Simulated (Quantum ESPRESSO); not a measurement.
# ordered Ga(1-x)Al(x)P in the cubic cell, stepped through the share x of Al, part 3 of 6

Wanted: a table for ordered Ga(1-x)Al(x)P in the cubic cell against the share x of Al, and what can be fitted to it.

Quantum ESPRESSO 7.5; plane-wave DFT, PBE, GBRV ultrasoft pseudopotentials.

So far. Step 2 (Variable-cell relaxation, 0):  The last row is no step: it is a fresh SCF in the final cell with a new plane-wave basis, +1 meV from the row before.

## 4. Complex band structure, 0

Level of this step: complex band structure by pwcond; plane-wave DFT, PBE, GBRV ultrasoft pseudopotentials (Quantum ESPRESSO).

pwcond with ikind = 0 solves for the decaying states at each energy.

Input file m0.cbs.in:

```
&inputcond
  outdir = './out'
  prefixl = 'm0.scf'
  band_file = 'm0.cbs'
  ikind = 0
  ewind = 4.0
  epsproj = 1e-05
  nz1 = 7
  energy0 = 3.5
  denergy = -0.1
/
3
  0.00000000 0.00000000 1.00000000
  0.50000000 0.00000000 1.00000000
  0.50000000 0.50000000 1.00000000
46
```

On the command line:

```sh
$ OMP_NUM_THREADS=1 mpirun -n 4 pwcond.x -in m0.cbs.in > m0.cbs.out
```

Output:

```text
[banner, memory and clock lines left out]
Program PWCOND v.7.5 starts

          URL

     ./out/m0.scf.save/

     IMPORTANT: XC functional enforced from input :
     Exchange-correlation= PBE
                           (   1   4   3   4   0   0   0)
     Any further DFT definition will be discarded
     Please, verify this is what you really want

     Check: negative core charge=   -0.000001
     Reading collected, re-writing distributed wavefunctions

===== INPUT FILE containing the left lead =====

     GEOMETRY:

     lattice parameter (alat)  =      10.3991  a.u.
     the volume                =    1124.5608 (a.u.)^3
     the cross section         =     108.1406 (a.u.)^2
     l of the unit cell        =       1.0000 (alat)
     number of atoms/cell      =            8
     number of atomic types    =            2

     crystal axes: (cart. coord. in units of alat)
               a(1) = (  1.0000  0.0000  0.0000 )
               a(2) = (  0.0000  1.0000  0.0000 )
               a(3) = (  0.0000  0.0000  1.0000 )

   Cartesian axes

     site n.     atom                  positions (alat units)
          1        Ga     tau(  1)=(  0.0000  0.0000  1.0000  )
          2        Ga     tau(  2)=(  0.5000  0.5000  1.0000  )
          3        Ga     tau(  3)=(  0.5000  0.0000  0.5000  )
          4        Ga     tau(  4)=(  0.0000  0.5000  0.5000  )
          5        P      tau(  5)=(  0.2500  0.2500  0.2500  )
          6        P      tau(  6)=(  0.7500  0.7500  0.2500  )
          7        P      tau(  7)=(  0.7500  0.2500  0.7500  )
          8        P      tau(  8)=(  0.2500  0.7500  0.7500  )

     nr1s                      =           45
     nr2s                      =           45
     nr3s                      =           45
     nr1sx                     =           45
     nr2sx                     =           45
     nr3sx                     =           45
     nr1                       =           48
     nr2                       =           48
     nr3                       =           48
     nr1x                      =           48
     nr2x                      =           48
     nr3x                      =           48

 _______________________________
  Radii of nonlocal spheres:

     type       ibeta     ang. mom.          radius (alat units)
       Ga         1         0                    0.1752
       Ga         2         0                    0.1752
       Ga         3         1                    0.1752
       Ga         4         1                    0.1752
       Ga         5         2                    0.1752
       Ga         6         2                    0.1752
       P          1         0                    0.1447
       P          2         0                    0.1447
       P          3         1                    0.1447
       P          4         1                    0.1447
       P          5         2                    0.1447
       P          6         2                    0.1447
----- General information -----

----- Complex band structure calculation -----

     nrx                       =           45
     nry                       =           45
     nz1                       =            7

     energy0               =         3.5E+00
     denergy               =        -1.0E-01
     nenergy               =         46
     ecut2d                =         4.0E+01
     ewind                 =         4.0E+00
     epsproj               =         1.0E-05

     number of k_|| points=    3
                       cryst. coord.
        k(    1) = (   0.0000000   0.0000000), wk =   0.3333333
        k(    2) = (   0.5000000   0.0000000), wk =   0.3333333
        k(    3) = (   0.5000000   0.5000000), wk =   0.3333333
----- Information about left lead -----

     nocros                   =           36
     noins                    =          108
     norb                     =          180
     norbf                    =          180
     nrz                      =           45

      iorb      type   ibeta   ang. mom.   m       position (alat)
        1        1       1        0        1   taunew(   1)=(  0.0000  0.0000  0.0000)
        2        1       2        0        1   taunew(   2)=(  0.0000  0.0000  0.0000)
        3        1       3        1        1   taunew(   3)=(  0.0000  0.0000  0.0000)
        4        1       3        1        2   taunew(   4)=(  0.0000  0.0000  0.0000)
        5        1       3        1        3   taunew(   5)=(  0.0000  0.0000  0.0000)
        6        1       4        1        1   taunew(   6)=(  0.0000  0.0000  0.0000)
        7        1       4        1        2   taunew(   7)=(  0.0000  0.0000  0.0000)
        8        1       4        1        3   taunew(   8)=(  0.0000  0.0000  0.0000)
        9        1       5        2        1   taunew(   9)=(  0.0000  0.0000  0.0000)
       10        1       5        2        2   taunew(  10)=(  0.0000  0.0000  0.0000)
       11        1       5        2        3   taunew(  11)=(  0.0000  0.0000  0.0000)
       12        1       5        2        4   taunew(  12)=(  0.0000  0.0000  0.0000)
       13        1       5        2        5   taunew(  13)=(  0.0000  0.0000  0.0000)
       14        1       6        2        1   taunew(  14)=(  0.0000  0.0000  0.0000)
       15        1       6        2        2   taunew(  15)=(  0.0000  0.0000  0.0000)
       16        1       6        2        3   taunew(  16)=(  0.0000  0.0000  0.0000)
       17        1       6        2        4   taunew(  17)=(  0.0000  0.0000  0.0000)
       18        1       6        2        5   taunew(  18)=(  0.0000  0.0000  0.0000)
       19        1       1        0        1   taunew(  19)=(  0.5000  0.5000  0.0000)
       20        1       2        0        1   taunew(  20)=(  0.5000  0.5000  0.0000)
       21        1       3        1        1   taunew(  21)=(  0.5000  0.5000  0.0000)
       22        1       3        1        2   taunew(  22)=(  0.5000  0.5000  0.0000)
       23        1       3        1        3   taunew(  23)=(  0.5000  0.5000  0.0000)
       24        1       4        1        1   taunew(  24)=(  0.5000  0.5000  0.0000)
       25        1       4        1        2   taunew(  25)=(  0.5000  0.5000  0.0000)
       26        1       4        1        3   taunew(  26)=(  0.5000  0.5000  0.0000)
       27        1       5        2        1   taunew(  27)=(  0.5000  0.5000  0.0000)
       28        1       5        2        2   taunew(  28)=(  0.5000  0.5000  0.0000)
       29        1       5        2        3   taunew(  29)=(  0.5000  0.5000  0.0000)
       30        1       5        2        4   taunew(  30)=(  0.5000  0.5000  0.0000)
[...]
Left moving states:
   k1(2pi/a)   k2(2pi/a)   E-Ef (eV)
   0.2058618  -0.0000000   3.5000000
  -0.2776591  -0.0000000   3.5000000
  -0.2871211   0.0000000   3.5000000
  -0.3206622   0.0000000   3.5000000
  -0.3206855  -0.0000000   3.5000000
  -0.3343112   0.0000000   3.5000000
  -0.3343439   0.0000000   3.5000000
  -0.4018890  -0.0000000   3.5000000
  -0.4421700   0.0000000   3.5000000
  -0.4580692   0.0000000   3.5000000
  -0.4667202  -0.0000000   3.5000000
  -0.4719973  -0.0000000   3.5000000
  -0.4743162   0.0000000   3.5000000
  -0.4767776   0.0000000   3.5000000
  -0.4777994   0.0000000   3.5000000
  -0.4777994   0.0000000   3.5000000
  -0.4777994   0.0000000   3.5000000
  -0.4777994   0.0000000   3.5000000
  -0.4777994   0.0000000   3.5000000
  -0.4777994   0.0000000   3.5000000
  -0.4777994   0.0000000   3.5000000
  -0.4777994   0.0000000   3.5000000
  -0.4777994   0.0000000   3.5000000
  -0.4777994   0.0000000   3.5000000
  -0.4777994   0.0000000   3.5000000
  -0.4777994   0.0000000   3.5000000
  -0.4777994   0.0000000   3.5000000
  -0.4777994   0.0000000   3.5000000
  -0.4777994   0.0000000   3.5000000
  -0.4777994   0.0000000   3.5000000
  -0.4777994   0.0000000   3.5000000
  -0.4777994   0.0000000   3.5000000
  -0.4777994   0.0000000   3.5000000
  -0.4777994   0.0000000   3.5000000
  -0.4777994   0.0000000   3.5000000
  -0.4777994   0.0000000   3.5000000
  -0.4777994   0.0000000   3.5000000
  -0.4777994   0.0000000   3.5000000
  -0.4777994   0.0000000   3.5000000
  -0.4777994   0.0000000   3.5000000
  -0.4777994   0.0000000   3.5000000
  -0.4777994   0.0000000   3.5000000
  -0.4777994   0.0000000   3.5000000
  -0.4777994   0.0000000   3.5000000
  -0.4777994   0.0000000   3.5000000
  -0.4777994   0.0000000   3.5000000
  -0.4777994   0.0000000   3.5000000
  -0.4777994   0.0000000   3.5000000
  -0.4777994   0.0000000   3.5000000
  -0.4777994   0.0000000   3.5000000
  -0.4777994   0.0000000   3.5000000
  -0.4777994   0.0000000   3.5000000
  -0.4777994   0.0000000   3.5000000
  -0.4777994   0.0000000   3.5000000
  -0.4777994   0.0000000   3.5000000
  -0.4777994   0.0000000   3.5000000
  -0.4777994   0.0000000   3.5000000
  -0.4777994   0.0000000   3.5000000
  -0.4777994   0.0000000   3.5000000
  -0.4777994   0.0000000   3.5000000
  -0.4777994   0.0000000   3.5000000
  -0.4777994   0.0000000   3.5000000
  -0.4777994   0.0000000   3.5000000
  -0.4777994   0.0000000   3.5000000

---  E-Ef =    3.4000000  k =    0.0000000   0.0000000
---  ie =          2  ik =          1
 Nchannels of the left tip =           62
 Right moving states:
   k1(2pi/a)   k2(2pi/a)   E-Ef (eV)
   0.2697543  -0.0000000   3.4000000
   0.3087829   0.0000000   3.4000000
   0.3088046  -0.0000000   3.4000000
   0.3229199   0.0000000   3.4000000
   0.3229525   0.0000000   3.4000000
   0.3946887   0.0000000   3.4000000
   0.4349573   0.0000000   3.4000000
   0.4351723  -0.0000000   3.4000000
   0.4598407   0.0000000   3.4000000
   0.4651426  -0.0000000   3.4000000
   0.4674725   0.0000000   3.4000000
   0.4699452   0.0000000   3.4000000
   0.4709718   0.0000000   3.4000000
   0.4709718   0.0000000   3.4000000
   0.4709718   0.0000000   3.4000000
   0.4709718   0.0000000   3.4000000
   0.4709718   0.0000000   3.4000000
   0.4709718   0.0000000   3.4000000
   0.4709718   0.0000000   3.4000000
   0.4709718   0.0000000   3.4000000
   0.4709718   0.0000000   3.4000000
   0.4709718   0.0000000   3.4000000
   0.4709718   0.0000000   3.4000000
   0.4709718   0.0000000   3.4000000
   0.4709718   0.0000000   3.4000000
   0.4709718   0.0000000   3.4000000
   0.4709718   0.0000000   3.4000000
   0.4709718   0.0000000   3.4000000
   0.4709718   0.0000000   3.4000000
   0.4709718   0.0000000   3.4000000
   0.4709718   0.0000000   3.4000000
   0.4709718   0.0000000   3.4000000
   0.4709718   0.0000000   3.4000000
   0.4709718   0.0000000   3.4000000
   0.4709718   0.0000000   3.4000000
   0.4709718   0.0000000   3.4000000
   0.4709718   0.0000000   3.4000000
   0.4709718   0.0000000   3.4000000
   0.4709718   0.0000000   3.4000000
   0.4709718   0.0000000   3.4000000
   0.4709718   0.0000000   3.4000000
   0.4709718   0.0000000   3.4000000
   0.4709718   0.0000000   3.4000000
   0.4709718   0.0000000   3.4000000
   0.4709718   0.0000000   3.4000000
   0.4709718   0.0000000   3.4000000
   0.4709718   0.0000000   3.4000000
   0.4709718   0.0000000   3.4000000
   0.4709718   0.0000000   3.4000000
   0.4709718   0.0000000   3.4000000
   0.4709718   0.0000000   3.4000000
   0.4709718   0.0000000   3.4000000
   0.4709718   0.0000000   3.4000000
   0.4709718   0.0000000   3.4000000
   0.4709718   0.0000000   3.4000000
   0.4709718   0.0000000   3.4000000
   0.4709718   0.0000000   3.4000000
   0.4709718   0.0000000   3.4000000
   0.4709718   0.0000000   3.4000000
   0.4709718   0.0000000   3.4000000
   0.4709718   0.0000000   3.4000000
   0.4709718   0.0000000   3.4000000
 Left moving states:
   k1(2pi/a)   k2(2pi/a)   E-Ef (eV)
  -0.2697543  -0.0000000   3.4000000
  -0.3087829   0.0000000   3.4000000
  -0.3088046  -0.0000000   3.4000000
  -0.3229199   0.0000000   3.4000000
  -0.3229525   0.0000000   3.4000000
  -0.3946887  -0.0000000   3.4000000
  -0.4349573   0.0000000   3.4000000
  -0.4351723   0.0000000   3.4000000
  -0.4598407  -0.0000000   3.4000000
  -0.4651426   0.0000000   3.4000000
  -0.4674725  -0.0000000   3.4000000
  -0.4699452  -0.0000000   3.4000000
  -0.4709718   0.0000000   3.4000000
  -0.4709718  -0.0000000   3.4000000
  -0.4709718  -0.0000000   3.4000000
  -0.4709718  -0.0000000   3.4000000
  -0.4709718   0.0000000   3.4000000
  -0.4709718   0.0000000   3.4000000
  -0.4709718   0.0000000   3.4000000
  -0.4709718   0.0000000   3.4000000
  -0.4709718   0.0000000   3.4000000
  -0.4709718   0.0000000   3.4000000
  -0.4709718   0.0000000   3.4000000
  -0.4709718   0.0000000   3.4000000
  -0.4709718   0.0000000   3.4000000
  -0.4709718   0.0000000   3.4000000
  -0.4709718   0.0000000   3.4000000
  -0.4709718   0.0000000   3.4000000
  -0.4709718   0.0000000   3.4000000
  -0.4709718   0.0000000   3.4000000
  -0.4709718   0.0000000   3.4000000
  -0.4709718   0.0000000   3.4000000
  -0.4709718   0.0000000   3.4000000
  -0.4709718   0.0000000   3.4000000
  -0.4709718   0.0000000   3.4000000
  -0.4709718   0.0000000   3.4000000
  -0.4709718   0.0000000   3.4000000
  -0.4709718   0.0000000   3.4000000
  -0.4709718   0.0000000   3.4000000
  -0.4709718   0.0000000   3.4000000
  -0.4709718   0.0000000   3.4000000
  -0.4709718   0.0000000   3.4000000
  -0.4709718   0.0000000   3.4000000
  -0.4709718   0.0000000   3.4000000
  -0.4709718   0.0000000   3.4000000
  -0.4709718   0.0000000   3.4000000
  -0.4709718   0.0000000   3.4000000
  -0.4709718   0.0000000   3.4000000
  -0.4709718   0.0000000   3.4000000
  -0.4709718   0.0000000   3.4000000
  -0.4709718   0.0000000   3.4000000
  -0.4709718   0.0000000   3.4000000
  -0.4709718   0.0000000   3.4000000
  -0.4709718   0.0000000   3.4000000
  -0.4709718   0.0000000   3.4000000
  -0.4709718   0.0000000   3.4000000
  -0.4709718   0.0000000   3.4000000
  -0.4709718   0.0000000   3.4000000
  -0.4709718   0.0000000   3.4000000
  -0.4709718   0.0000000   3.4000000
  -0.4709718   0.0000000   3.4000000
  -0.4709718   0.0000000   3.4000000
[... further energies and points left out ...]
---  E-Ef =   -0.9000000  k =    0.5000000   0.5000000
---  ie =         45  ik =          3
 Nchannels of the left tip =            0
 Right moving states:
   k1(2pi/a)   k2(2pi/a)   E-Ef (eV)
 Left moving states:
   k1(2pi/a)   k2(2pi/a)   E-Ef (eV)

---  E-Ef =   -1.0000000  k =    0.5000000   0.5000000
---  ie =         46  ik =          3
 Nchannels of the left tip =            0
 Right moving states:
   k1(2pi/a)   k2(2pi/a)   E-Ef (eV)
 Left moving states:
   k1(2pi/a)   k2(2pi/a)   E-Ef (eV)

Note: The following floating-point exceptions are signalling: IEEE_INVALID_FLAG IEEE_UNDERFLOW_FLAG
Note: The following floating-point exceptions are signalling: IEEE_INVALID_FLAG IEEE_UNDERFLOW_FLAG
Note: The following floating-point exceptions are signalling: IEEE_INVALID_FLAG IEEE_UNDERFLOW_FLAG
Note: The following floating-point exceptions are signalling: IEEE_INVALID_FLAG IEEE_UNDERFLOW_FLAG
```

Wall time 24 min (4 MPI ranks of Arm Neoverse V1, shared host); peak memory 0.66 GiB; 1.6 h of CPU time.

The run finished, but its numbers are not taken as the system's. The fault: open channels inside the gap, a failure of the reduced basis.

(Part 3 of 6 ends here.)

[Logs are printed without paths, hosts, clocks, repeated set-up lines and the standing remarks that a program may print on its own settings, such as how far it seeks lower states.]

[Hosts, paths, dates, database ids (printed as entryN), source tags and the programs' standing remarks are cut or masked in the printed files.]

[Maps of the electrostatic potential energy from the unnamed code leave out the sawtooth potential of an applied field or a dipole correction, so their vacuum need not be flat; planar profiles and work functions include it.]
